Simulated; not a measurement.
**Gaps and decay in RbMgF3/KZnF3 stacks**

Wanted: band edges and complex bands along the stacking of RbMgF3/KZnF3. The crystals are RbMgF3 perovskite(001) and KZnF3 perovskite(001), on a common net of side 4.12 Å (+0.0 % and +0.0 % against typed lattice constants near PBE's). Layer spacings come from each crystal relaxed along the normal on that net, and the joins take the mean spacing. The stacks are then relaxed. The first steps treat the bulk crystals alone. LDA has lattice constants of its own, so the true strain differs.

Method: LDA DFT, plane waves, PAW files, in the first sound run; inputs show where later runs differ.

The structure was built from a prototype and need not be the compound's stable phase.

### 1. The starting structure

The structure is cubic, space group Pm-3m (No. 221). Conventional cell: a = 4.120 Å, b = 4.120 Å, c = 4.120 Å, α = 90.00°, β = 90.00°, γ = 90.00°. F has 2 Mg at 2.06 Å and 4 Rb at 2.91 Å nearest. Nearest to Rb lie 12 F at 2.91 Å. Nearest to Mg lie 6 F at 2.06 Å. Farther neighbours and most contacts between anions are not listed.

### 2. Relaxing along the normal, crystal RbMgF3 perovskite(001)

The crystal is held to the common net and relaxed along the normal.

Input file input.yaml:

```yaml
crystal:
  lattice:
    - [4.12, 0.0, 0.0]
    - [0.0, 4.12, 0.0]
    - [0.0, 0.0, 4.12]
  atoms:
    - { symbol: F, position: [0.5, 0.5, 0.0] }
    - { symbol: Rb, position: [0.0, 0.0, 0.0] }
    - { symbol: F, position: [0.5, 0.0, 0.5] }
    - { symbol: F, position: [0.0, 0.5, 0.5] }
    - { symbol: Mg, position: [0.5, 0.5, 0.5] }
kpoints:
  mp_grid: { grid: [6, 6, 6] }
scf:
  occupations: { method: fixed }
  max_iter: 120
hamiltonian:
  xc: lda
output: {}
relax:
  f_tol: 0.01
  max_steps: 40
  cell: { fix: [a, b, angles] }
```

Launch:

```
> dft run input.yaml --threads 8 --pin off --max-ram 20480MiB --backend cpu --events-out ev --progress --plain --runs-dir out
```

Numbers of over 12 decimals in the logs are rounded to 6 here.

What it wrote:

```text
Warning: crystal.symmetry: narrowed to the stabiliser of the fixed cell quantities (relax.cell.fix) — unitary ops 48 → 16. The narrowing is safe, since a smaller group never makes results wrong: the run goes on under it, on as many k-points as the starting group would need, or more. Excluded: 32 operations that would move a fixed cell quantity at a test strain (relax.cell.fix fixes a, b, alpha, beta, gamma). The cell can leave their symmetry as it relaxes.
Engine: dft, aarch64-unknown-linux-gnu
Pseudopotentials: kind: paw
Pseudopotential: F, paw, valence charge 7, recommended cutoff 420 eV (normal), F.paw
Pseudopotential: Rb, paw, valence charge 9, recommended cutoff 420 eV (normal), Rb.paw
Pseudopotential: Mg, paw, valence charge 10, recommended cutoff 420 eV (normal), Mg.paw
Functional definition: SPW92
  exchange = slater_x
  correlation = pw_c
Crystal: 5 atoms, lattice volume = 69.935 Å³
Basis set: ecut = 420 eV, 1357 PW (Γ)
Bands: 25, of which v1, the nominal top of the filled ones, is band 20 counted from 1 (19 counted from 0)
Symmetry: 16 space group operations
k-points: 40 of 216
Non-local potential: F, projectors of the file, l = 0: 2, l = 1: 2, l = 2: 1
Non-local potential: Rb, projectors of the file, l = 0: 3, l = 1: 2, l = 2: 2
Non-local potential: Mg, projectors of the file, l = 0: 3, l = 1: 2, l = 2: 1
PAW form: soft (Blöchl's): semilocal exchange-correlation on the pseudo side does not see the compensation charge
PAW frozen core: F, regenerated for the run's functional, and the local potential with it (the file was generated under x = pbe(κ = 0.804, μ = 0.219515), c = pbe(β = 0.066725))
PAW frozen core: Rb, regenerated for the run's functional, and the local potential with it (the file was generated under x = pbe(κ = 0.804, μ = 0.219515), c = pbe(β = 0.066725))
PAW frozen core: Mg, regenerated for the run's functional, and the local potential with it (the file was generated under x = pbe(κ = 0.804, μ = 0.219515), c = pbe(β = 0.066725))
PAW one-centre angular grid: F, 110 points (default); XC on 64 Gauss nodes
PAW one-centre angular grid: Rb, 110 points (default); XC on 64 Gauss nodes
PAW one-centre angular grid: Mg, 110 points (default); XC on 64 Gauss nodes
Initial density: superposition of atomic densities (neutral atoms: chi_scale 0, normalization atom), corrected by the library's trained network
Initial wavefunctions: pseudopotential atomic-orbital guess
Functional: x = slater, c = lda
SCF iter   1: F=—  HF=-7461.913865 eV  |F-HF|=—  |Δ(HF+E_count)|=         —  Δρ=1.91e-2  dr2=1.79e-1  ethr=1.77e-3  ⟨swp⟩=4.8  Hψ=4251  notcnv=0  defer=102
preconditioner: auto → Resta (q_TF=auto, 2.486 Å⁻¹)  ε∞=3.0  [insulator: Δε(μ)=6.378 eV  Ē_g=17.656 eV  n_scr=18 (ndim 8)  ℏωp=25.1 eV  f_vac=0.026  ε∞_Penn≈3.0]
SCF iter   2: F=—  HF=-7461.859992 eV  |F-HF|=—  |Δ(HF+E_count)|=   5.39e-2  Δρ=5.28e-3  dr2=5.63e-3  ethr=4.47e-4  ⟨swp⟩=2.0  Hψ=1952  notcnv=0  defer=106
SCF iter   3: F=—  HF=-7461.858027 eV  |F-HF|=—  |Δ(HF+E_count)|=   1.97e-3  Δρ=2.03e-3  dr2=1.59e-3  ethr=1.41e-5  ⟨swp⟩=2.0  Hψ=1676  notcnv=0  defer=72
automatic band count: iteration 3 solves 24 bands in place of 25: the levels show a gap, and the empty bands left out lie too high to hold charge; the band table lists the bands solved (type scf.n_extra_bands for more)
SCF iter   4: F=—  HF=-7461.857632 eV  |F-HF|=—  |Δ(HF+E_count)|=   3.95e-4  Δρ=6.41e-4  dr2=1.49e-4  ethr=3.97e-6  ⟨swp⟩=1.1  Hψ=965  notcnv=0  defer=54
SCF iter   5: F=—  HF=-7461.857596 eV  |F-HF|=—  |Δ(HF+E_count)|=   3.64e-5  Δρ=9.53e-5  dr2=3.57e-6  ethr=3.74e-7  ⟨swp⟩=2.0  Hψ=1140  notcnv=0  defer=17
SCF iter   6: F=—  HF=-7461.857597 eV  |F-HF|=—  |Δ(HF+E_count)|=   1.55e-6  Δρ=9.62e-6  dr2=4.73e-8  ethr=2.50e-10  ⟨swp⟩=3.9  Hψ=4586  notcnv=0
SCF iter   7: F=-7461.857597 eV  HF=-7461.857597 eV  |F-HF|=2.66e-8  |Δ(HF+E_count)|=   1.43e-8  Δρ=8.68e-6  dr2=3.08e-8  ethr=1.18e-10  ⟨swp⟩=2.9  Hψ=3598  notcnv=0
SCF 1 converged in 7 iterations: F = -7461.857597 eV  dr2 = 3.08e-8
  greatest PAW one-centre occupation: 1.000 electrons in one spin orbital (limit 2), on the Mg atom at site 4 (counted from 0), in its partial waves of l = 0
relax step   1: F+E_penalty+E_count = -7461.85759709 eV  Δ(F+E_penalty+E_count) = +0.000e0 eV  max|allowed force component| = 2.458e-28 eV/Å  Δτ_max = 0.0000 Å  P = -6.951 GPa  Ω = 69.935 Å³  fix = [a, b, alpha, beta, gamma]  reactions: a -6.951, b -6.951 GPa  (7 SCF iters, dr2 threshold 1.00e-7 eV, accepted)
Crystal: 5 atoms, lattice volume = 68.593 Å³
Basis set: ecut = 420 eV, 1341 PW (Γ)
Initial density: handed on by an earlier stage of this run
Initial wavefunctions: those handed on with the density
iter 1 solved again at ethr=4.69e-6 eV; its pass at ethr=3.10e-3 eV (dr2=1.88e-3 eV) is discarded
SCF iter   1: F=—  HF=-7461.913378 eV  |F-HF|=—  |Δ(HF+E_count)|=         —  Δρ=1.69e-3  dr2=1.95e-3  ethr=4.69e-6  ⟨swp⟩=2.5  Hψ=5279  notcnv=0  defer=77
automatic band count: iteration 1 solves 24 bands in place of 25: the levels show a gap, and the empty bands left out lie too high to hold charge; the band table lists the bands solved (type scf.n_extra_bands for more)
preconditioner: auto → Resta (q_TF=auto, 2.494 Å⁻¹)  ε∞=3.1  [insulator: Δε(μ)=6.764 eV  Ē_g=17.547 eV  n_scr=18 (ndim 8)  ℏωp=25.4 eV  f_vac=0.020  ε∞_Penn≈3.1]
SCF iter   2: F=—  HF=-7461.912780 eV  |F-HF|=—  |Δ(HF+E_count)|=   5.99e-4  Δρ=9.82e-4  dr2=5.56e-4  ethr=4.69e-6  ⟨swp⟩=2.0  Hψ=1394  notcnv=0  defer=77
SCF iter   3: F=—  HF=-7461.912593 eV  |F-HF|=—  |Δ(HF+E_count)|=   1.87e-4  Δρ=4.91e-4  dr2=1.41e-4  ethr=1.39e-6  ⟨swp⟩=2.7  Hψ=1709  notcnv=0  defer=74
SCF iter   4: F=—  HF=-7461.912539 eV  |F-HF|=—  |Δ(HF+E_count)|=   5.33e-5  Δρ=8.68e-5  dr2=5.42e-6  ethr=3.51e-7  ⟨swp⟩=2.0  Hψ=1390  notcnv=0  defer=11
SCF iter   5: F=—  HF=-7461.912539 eV  |F-HF|=—  |Δ(HF+E_count)|=   6.70e-7  Δρ=3.73e-5  dr2=7.02e-7  ethr=1.36e-8  ⟨swp⟩=2.1  Hψ=1453  notcnv=0  defer=10
SCF iter   6: F=-7461.912538 eV  HF=-7461.912539 eV  |F-HF|=1.79e-7  |Δ(HF+E_count)|=   5.19e-8  Δρ=2.27e-5  dr2=2.20e-7  ethr=1.25e-9  ⟨swp⟩=4.6  Hψ=3451  notcnv=0
SCF 2 converged in 6 iterations: F = -7461.912538 eV  dr2 = 2.20e-7
relax step   2: F+E_penalty+E_count = -7461.91253847 eV  Δ(F+E_penalty+E_count) = -5.494e-2 eV  max|allowed force component| = 2.335e-29 eV/Å  Δτ_max = 0.0000 Å  P = -5.726 GPa  Ω = 68.593 Å³  energy of the carried Pulay correction = +5.776e-3 eV  fix = [a, b, alpha, beta, gamma]  reactions: a -6.221, b -6.221 GPa  (6 SCF iters, dr2 threshold 5.00e-7 eV, accepted)
Crystal: 5 atoms, lattice volume = 65.728 Å³
Basis set: ecut = 420 eV, 1309 PW (Γ)
iter 1 solved again at ethr=2.12e-5 eV; its pass at ethr=3.10e-3 eV (dr2=8.46e-3 eV) is discarded
SCF iter   1: F=—  HF=-7461.961494 eV  |F-HF|=—  |Δ(HF+E_count)|=         —  Δρ=3.84e-3  dr2=9.04e-3  ethr=2.12e-5  ⟨swp⟩=2.1  Hψ=5258  notcnv=0  defer=74
automatic band count: iteration 1 solves 24 bands in place of 25: the levels show a gap, and the empty bands left out lie too high to hold charge; the band table lists the bands solved (type scf.n_extra_bands for more)
preconditioner: auto → Resta (q_TF=auto, 2.512 Å⁻¹)  ε∞=3.1  [insulator: Δε(μ)=7.049 eV  Ē_g=17.800 eV  n_scr=18 (ndim 8)  ℏωp=25.9 eV  f_vac=0.012  ε∞_Penn≈3.1]
SCF iter   2: F=—  HF=-7461.958588 eV  |F-HF|=—  |Δ(HF+E_count)|=   2.91e-3  Δρ=2.12e-3  dr2=2.65e-3  ethr=2.12e-5  ⟨swp⟩=2.2  Hψ=1510  notcnv=0  defer=77
SCF iter   3: F=—  HF=-7461.957676 eV  |F-HF|=—  |Δ(HF+E_count)|=   9.13e-4  Δρ=1.15e-3  dr2=6.77e-4  ethr=6.61e-6  ⟨swp⟩=2.5  Hψ=1663  notcnv=0  defer=78
SCF iter   4: F=—  HF=-7461.957461 eV  |F-HF|=—  |Δ(HF+E_count)|=   2.15e-4  Δρ=1.95e-4  dr2=2.66e-5  ethr=1.69e-6  ⟨swp⟩=2.1  Hψ=1485  notcnv=0  defer=76
SCF iter   5: F=—  HF=-7461.957459 eV  |F-HF|=—  |Δ(HF+E_count)|=   1.98e-6  Δρ=7.70e-5  dr2=3.07e-6  ethr=6.64e-8  ⟨swp⟩=2.0  Hψ=1426  notcnv=0  defer=4
SCF iter   6: F=—  HF=-7461.957459 eV  |F-HF|=—  |Δ(HF+E_count)|=   2.07e-7  Δρ=4.61e-5  dr2=8.11e-7  ethr=1.25e-9  ⟨swp⟩=5.0  Hψ=4053  notcnv=0
SCF iter   7: F=-7461.957459 eV  HF=-7461.957459 eV  |F-HF|=7.42e-9  |Δ(HF+E_count)|=   2.00e-7  Δρ=8.59e-6  dr2=4.42e-8  ethr=1.25e-9  ⟨swp⟩=4.8  Hψ=3461  notcnv=0
SCF 3 converged in 7 iterations: F = -7461.957459 eV  dr2 = 4.42e-8
  greatest PAW one-centre occupation: 1.000 electrons in one spin orbital (limit 2), on the Mg atom at site 4 (counted from 0), in its partial waves of l = 1
relax step   3: F+E_penalty+E_count = -7461.95745851 eV  Δ(F+E_penalty+E_count) = -4.492e-2 eV  max|allowed force component| = 2.658e-29 eV/Å  Δτ_max = 0.0000 Å  P = -2.432 GPa  Ω = 65.728 Å³  energy of the carried Pulay correction = +1.850e-2 eV  fix = [a, b, alpha, beta, gamma]  reactions: a -4.421, b -4.421 GPa  (7 SCF iters, dr2 threshold 5.00e-7 eV, accepted)
[...]
relax step   4: F+E_penalty+E_count = -7461.95754577 eV  Δ(F+E_penalty+E_count) = -8.726e-5 eV  max|allowed force component| = 2.384e-28 eV/Å  Δτ_max = 0.0000 Å  P = -3.238 GPa  Ω = 66.348 Å³  energy of the carried Pulay correction = +1.570e-2 eV  fix = [a, b, alpha, beta, gamma]  reactions: a -4.842, b -4.842 GPa  (5 SCF iters, dr2 threshold 5.00e-7 eV, accepted)
[...]
relax step   5: F+E_penalty+E_count = -7461.94792775 eV  Δ(F+E_penalty+E_count) = +9.618e-3 eV  max|allowed force component| = 2.481e-28 eV/Å  Δτ_max = 0.0000 Å  P = -3.539 GPa  Ω = 66.348 Å³  fix = [a, b, alpha, beta, gamma]  reactions: a -5.049, b -5.049 GPa  stress off target by 5.21e-1 GPa on what of the cell is left free  SCF on the basis re-selected at this cell (its energy is not comparable with the rows above)  (7 SCF iters)
[...]
relax step   6: F+E_penalty+E_count = -7461.94917816 eV  Δ(F+E_penalty+E_count) = -1.250e-3 eV  max|allowed force component| = 1.183e-28 eV/Å  Δτ_max = 0.0000 Å  P = -3.274 GPa  Ω = 66.143 Å³  energy of the carried Pulay correction = +9.198e-4 eV  fix = [a, b, alpha, beta, gamma]  reactions: a -4.914, b -4.914 GPa  (4 SCF iters, dr2 threshold 5.00e-7 eV, accepted)
iter 1 solved again at ethr=5.70e-8 eV; its pass at ethr=3.10e-3 eV (dr2=2.28e-5 eV) is discarded
SCF iter   1: F=—  HF=-7461.948194 eV  |F-HF|=—  |Δ(HF+E_count)|=         —  Δρ=5.10e-5  dr2=3.48e-7  ethr=5.70e-8  ⟨swp⟩=3.1  Hψ=7094  notcnv=0  defer=114
preconditioner: auto → Resta (q_TF=auto, 2.509 Å⁻¹)  ε∞=3.0  [insulator: Δε(μ)=7.062 eV  Ē_g=18.180 eV  n_scr=18 (ndim 8)  ℏωp=25.8 eV  f_vac=0.013  ε∞_Penn≈3.0]
SCF iter   2: F=—  HF=-7461.948194 eV  |F-HF|=—  |Δ(HF+E_count)|=  9.82e-10  Δρ=2.39e-5  dr2=1.16e-7  ethr=8.70e-10  ⟨swp⟩=2.0  Hψ=1675  notcnv=0  defer=94
SCF iter   3: F=—  HF=-7461.948194 eV  |F-HF|=—  |Δ(HF+E_count)|=   5.66e-9  Δρ=8.94e-6  dr2=2.37e-8  ethr=2.91e-10  ⟨swp⟩=2.0  Hψ=1300  notcnv=0  defer=94
SCF iter   4: F=—  HF=-7461.948194 eV  |F-HF|=—  |Δ(HF+E_count)|=   4.64e-9  Δρ=1.41e-6  dr2=1.62e-9  ethr=5.93e-11  ⟨swp⟩=2.0  Hψ=1474  notcnv=0  defer=94
SCF iter   5: F=-7461.948194 eV  HF=-7461.948194 eV  |F-HF|=3.73e-11  |Δ(HF+E_count)|=  2.79e-10  Δρ=2.88e-7  dr2=2.80e-11  ethr=1.00e-12  ⟨swp⟩=3.6  Hψ=4826  notcnv=0
SCF 7 converged in 5 iterations: F = -7461.948194 eV  dr2 = 2.80e-11
relax step   7: F+E_penalty+E_count = -7461.94819435 eV  Δ(F+E_penalty+E_count) = +9.838e-4 eV  max|allowed force component| = 3.304e-28 eV/Å  Δτ_max = 0.0000 Å  P = -3.291 GPa  Ω = 66.143 Å³  fix = [a, b, alpha, beta, gamma]  reactions: a -4.920, b -4.920 GPa  stress off target by 3.08e-2 GPa on what of the cell is left free  SCF on the basis re-selected at this cell (its energy is not comparable with the rows above)  (5 SCF iters)
basis re-selected at this cell: Δ(F+E_penalty+E_count) = +9.838e-4 eV, ΔP = -0.017 GPa vs the last step (what re-selecting the basis moved, of the pressure what is left beyond the Pulay correction that the steps carried, after the strain that the cell walked since its last selection, with what the two solves' SCF thresholds leave and, on support functions, any second-order correction that the steps lacked; it is no m [...]
SCF converged after 5 iterations
Free energy (F): -7461.948194 eV
Harris-Foulkes:  -7461.948194 eV  (|F-HF|=3.73e-11)
Internal energy: -7461.948194 eV  (E = F + TS)
E sigma→0 (E₀):  -7461.948194 eV
Fermi energy:    2.967709 eV
--- Per-component energies (eV) ---
  E_band       = -464.428512
  E_kinetic    = 890.191328
  E_local      = -3735.882337  (includes V_loc(G=0)·N_el)
  E_nonlocal   = 500.506773
  E_hartree    = 1315.692646
  E_xc         = -395.009918
  E_vxc        = -480.881252  (∫ρ·V_xc dr)
  E_paw        = -3357.644528  (= ΣΔE_a)
  E_vpaw       = -269.754326  (= ΣTr[D̂ρ^β])
  E_aug_tail   = 0.006164  (compensation charges beyond the density's cutoff)
  E_ewald      = -2680.569816
  E_core_change = 0.761494  (= ΣΔE_core)
  E_smearing   = -0.000000  (= −TS)
  E_closure    = -0.000000  (closes the sum)
  Σ components = -7461.948194   (vs F -7461.948194, Δ=0.00e0)
--- Forces (eV/Å), atoms counted from 1 ---
  atom   1  F     -0.00000000    -0.00000000     0.00000000
  atom   2  Rb    -0.00000000     0.00000000     0.00000000
  atom   3  F      0.00000000     0.00000000     0.00000000
  atom   4  F      0.00000000    -0.00000000     0.00000000
  atom   5  Mg     0.00000000     0.00000000     0.00000000
  max |Σ_I F_I| component: 4.94e-28 eV/Å
--- Stress (GPa, compression-positive) ---
       -4.920490       0.000000       0.000000
        0.000000      -4.920490       0.000000
        0.000000       0.000000      -0.030837
  P = ⅓ Tr σ = -3.2906 GPa (-32.906 kbar)
--- Relaxed structure (5 steps of the walk, 5 accepted, 2 SCFs on fresh bases) ---
  F+E_penalty+E_count = -7461.94819435 eV   max|allowed force component| = 3.304e-28 eV/Å   (the final SCF, on the basis selected at the relaxed cell)
  cell:  # Å, volume = 66.1428 Å³
    - [4.12, 0.0, 0.0]
    - [0.0, 4.12, 0.0]
    - [0.0, 0.0, 3.896624]
  atoms:
    - { symbol: F, position: [0.500000, 0.500000, 0.0] }
    - { symbol: Rb, position: [0, 0, 0.0] }
    - { symbol: F, position: [0.500000, 0, 0.500000] }
    - { symbol: F, position: [0, 0.500000, 0.500000] }
    - { symbol: Mg, position: [0.500000, 0.500000, 0.500000] }
```

The job ended after 3.1 s (8 threads of Arm Neoverse V2, shared host; peak memory 0.42 GiB).

The steps of the relaxation:

| step | energy less that of the first step (eV) | largest force component (eV/Å) | pressure (GPa) | volume (Å³) |
| --- | --- | --- | --- | --- |
| 1 | 0.0000 | 0.0000 | -6.95 | 69.93 |
| 2 | -0.0549 | 0.0000 | -5.73 | 68.59 |
| 3 | -0.0999 | 0.0000 | -2.43 | 65.73 |
| 4 | -0.0999 | 0.0000 | -3.24 | 66.35 |
| 5* | -0.0903 | 0.0000 | -3.54 | 66.35 |
| 6 | -0.0916 | 0.0000 | -3.27 | 66.14 |
| 7* | -0.0906 | 0.0000 | -3.29 | 66.14 |

Relaxation steps marked * repeat the geometry before them on a plane-wave basis chosen anew for their cell, so energy and pressure can jump there.

| cell as run | before | after | change |
| --- | --- | --- | --- |
| a (Å) | 4.120 | 4.120 | +0.0 % |
| b (Å) | 4.120 | 4.120 | +0.0 % |
| c (Å) | 4.120 | 3.897 | -5.4 % |
| volume (Å³/atom) | 13.99 | 13.23 | -5.4 % |

Final coordinates:

```cif
data_structure
_symmetry_space_group_name_H-M 'P 1'
_symmetry_Int_Tables_number 1
_cell_length_a 4.1200
_cell_length_b 4.1200
_cell_length_c 3.8966
_cell_angle_alpha 90.000
_cell_angle_beta 90.000
_cell_angle_gamma 90.000
_cell_volume 66.14
loop_
_atom_site_label
_atom_site_type_symbol
_atom_site_fract_x
_atom_site_fract_y
_atom_site_fract_z
_atom_site_occupancy
F1 F 0.50000 0.50000 0.00000 1
Rb2 Rb 0.00000 0.00000 0.00000 1
F3 F 0.50000 0.00000 0.50000 1
F4 F 0.00000 0.50000 0.50000 1
Mg5 Mg 0.50000 0.50000 0.50000 1
```

Numbers from this step:

```
free energy  : -7461.9482 eV
Fermi energy : 2.968 eV
pressure     : -3.291 GPa
```

The cell shrank by 5.4 % in volume.

### 3. The bulk crystal and its band edges, crystal RbMgF3 perovskite(001)

The band edges of this cell are searched, off the mesh as well.

Changes to input.yaml since step 2:

```diff
@@ -4,3 +4,3 @@
     - [0.0, 4.12, 0.0]
-    - [0.0, 0.0, 4.12]
+    - [0.0, 0.0, 3.8966236377]
   atoms:
@@ -13,2 +13,3 @@
   mp_grid: { grid: [6, 6, 6] }
+  band_path: { path: [VBM, CBM], npoints: 24 }
 scf:
@@ -18,6 +19,7 @@
   xc: lda
-output: {}
-relax:
-  f_tol: 0.01
-  max_steps: 40
-  cell: { fix: [a, b, angles] }
+output:
+  eigenvalues: true
+checkpoint:
+  write: RbMgF3.run
+  compress: false
+  write_wavefunctions: false
```

What it wrote:

```text
[...]
Crystal: 5 atoms, lattice volume = 66.143 Å³
Basis set: ecut = 420 eV, 1309 PW (Γ)
Bands: 25, of which v1, the nominal top of the filled ones, is band 20 counted from 1 (19 counted from 0)
Symmetry: 16 space group operations
[...]
k-points: 40 of 216
[...]
SCF iter   1: F=—  HF=-7462.004739 eV  |F-HF|=—  |Δ(HF+E_count)|=         —  Δρ=1.96e-2  dr2=1.77e-1  ethr=1.77e-3  ⟨swp⟩=4.9  Hψ=4270  notcnv=0  defer=107
[...]
SCF iter   7: F=-7461.948194 eV  HF=-7461.948194 eV  |F-HF|=6.10e-9  |Δ(HF+E_count)|=   5.42e-7  Δρ=7.95e-6  dr2=2.51e-8  ethr=2.50e-10  ⟨swp⟩=9.2  Hψ=4221  notcnv=0
SCF 1 converged in 7 iterations: F = -7461.948194 eV  dr2 = 2.51e-8
[...]
NSCF: frozen V_eff on 40 k-points
[...]
SCF converged after 7 iterations
Free energy (F): -7461.948194 eV
[...]
Internal energy: -7461.948194 eV  (E = F + TS)
E sigma→0 (E₀):  -7461.948194 eV
Fermi energy:    2.967797 eV
[...]
--- Band table (eV; the first three rows and the last of 40) ---
  k-point 0: bands = [... 16 lower, 2.4179, 2.7820, 2.7820, 2.8125, 10.0294, 12.3831, 12.6676, 14.8805, ... 1 higher]
  k-point 1: bands = [... 16 lower, 2.3293, 2.5266, 2.7074, 2.7074, 10.5722, 12.8774, 12.9857, 15.0867, ... 1 higher]
  k-point 2: bands = [... 16 lower, 2.0618, 2.1591, 2.5327, 2.5327, 11.8235, 13.6709, 13.7398, 15.6269, ... 1 higher]
  k-point 39: bands = [... 16 lower, 2.1542, 2.9172, 2.9678, 2.9678, 12.8809, 12.8809, 12.9233, 17.0514, ... 1 higher]
```

Elapsed: 1.6 s, on 8 threads; peak memory 0.39 GiB.

In the SCF lines HF is the Harris–Foulkes energy and dr2 the Hartree energy of the density residual, in eV; the loop may stop once dr2 is under the threshold and the program's other checks hold. Hψ counts applications of the Hamiltonian.

Numbers from this step:

```
gap on the k-mesh   : 7.062 eV
gap on path         : 7.062 eV, by band count; negative where bands overlap
edge places on path : 0, 1.346 1/A along the path
```

The electronic bands at the labelled points (eV, zero at the Fermi level (highest filled level under fixed occupations); v1 is the highest filled band, c1 the lowest empty one):

| point | v4 | v3 | v2 | v1 | c1 |
| --- | --- | --- | --- | --- | --- |
| VBM | -0.81 | -0.05 | 0.00 | 0.00 | 9.91 |
| halfway | -0.97 | -0.36 | -0.29 | -0.25 | 9.45 |
| CBM | -0.55 | -0.19 | -0.19 | -0.16 | 7.06 |

The searched edges give 7.06 eV, as on the mesh.

(Continued in part 2 of 5.)

[Logs are printed without paths, hosts, clocks, repeated set-up lines and the standing remarks that a program may print on its own settings, such as how far it seeks lower states.]

[Hosts, paths, dates, database ids (printed as entryN), source tags and the programs' standing remarks are cut or masked in the printed files.]
